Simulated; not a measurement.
Records of electronic-structure calculations.

λ, α²F and ρ(T) of Ta2Fe in the C11b ordering. The structure is tetragonal, space group I4/mmm (No. 139). The conventional cell has a = 3.107 Å, b = 3.107 Å, c = 9.827 Å, α = 90.00°, β = 90.00°, γ = 90.00°. Fe has 8 Ta at 2.67 Å nearest. Nearest to Ta lie 4 Fe at 2.67 Å and 4 Ta at 2.88 Å. Farther neighbours are not listed. The calculation used DFT PBE, scalar-relativistic, plane waves, PAW, with cutoff 420 eV, 8×8×8 k-mesh, Gaussian occupations, smearing width 0.15 eV, collinear spin, 12×12×12 scattering mesh, 2×2×2 q-mesh, starting moments 1.32 -0.15 -0.15 μB in one of its runs. The run is PBE, q 2×2×2, k 8×8×8, scattering 12×12×12. The coupling constant λ is spin up: 0.423; spin down: 0.283 and the log mean phonon energy ħω_log is spin up: 16.8 meV; spin down: 16.3 meV. The states at the Fermi level are spin up: 1.17 states/eV/spin/cell; spin down: 0.620 states/eV/spin/cell, the resistivity at 300 K is 17.1, 17.1, 23.8 μΩ cm (xx, yy, zz) and the Drude plasma energy is spin up: 3.12, 3.12, 3.08 eV (xx, yy, zz); spin down: 3.53, 3.53, 2.70 eV (xx, yy, zz). The resistivity times mean free path is 12.0, 12.0, 15.0 × 10⁻¹⁶ Ω m² (xx, yy, zz), the Hall coefficient at 300 K is 24, 24, 8.9 (field along x, y, z) × 10⁻¹¹ m³/C and the change between its two finest scattering meshes is λ 13 %, resistivity at 300 K 21 %. The time of that run is 5.7 min. It took 9 runs, 19 min in all on 4 threads of Arm Neoverse V2, shared host (the runs of this entry). On the last rung that gave a resistivity at the base settings (q 2×2×2, k 8×8×8, scattering 12×12×12), Ta2Fe in the C11b ordering has λ = 0.37 and a phonon-limited resistivity of 19.3 μΩ cm at 300 K. The coupling is moderate (λ = 0.37), so phonons raise the electrons' mass at the Fermi surface by about 37 % in the mean of the spin channels, weighted by their densities of states, if this value holds on finer meshes. The structure was built from a prototype and need not be the compound's stable phase. The run is spin-polarised, with a total moment of 0.68 μB a cell (absolute 1.72). The program's warnings: phonon interpolation lacks quadrupole term. The resistivity is not converged: the component that moves most changes by 21 % between the two finest meshes at 300 K. No spin–orbit coupling, which matters for Ta. The structure is a hand-built model. In the run quoted no mode is imaginary at the wavevectors of the 2×2×2 mesh; wavevectors off that mesh are interpolated. Only scattering by harmonic phonons counts; impurities, grain boundaries, magnons and spin disorder and thermal expansion are left out. The magnetic order is the one started from and need not be the ground state. The structure was built by hand as an ordered model, and its stability against other phases was not tested.

```xyz
3
Lattice="3.1065 0.0000 0.0000 0.0000 3.1065 0.0000 1.5533 1.5533 4.9136" Properties=species:S:1:pos:R:3 pbc="T T T"
Fe    0.0000    0.0000    0.0000
Ta    3.1065    3.1065    3.3875
Ta    1.5533    1.5533    1.5261
```

[Logs are printed without paths, hosts, clocks, repeated set-up lines and the standing remarks that a program may print on its own settings, such as how far it seeks lower states.]

[Hosts, paths, dates, database ids (printed as entryN), source tags and the programs' standing remarks are cut or masked in the printed files.]
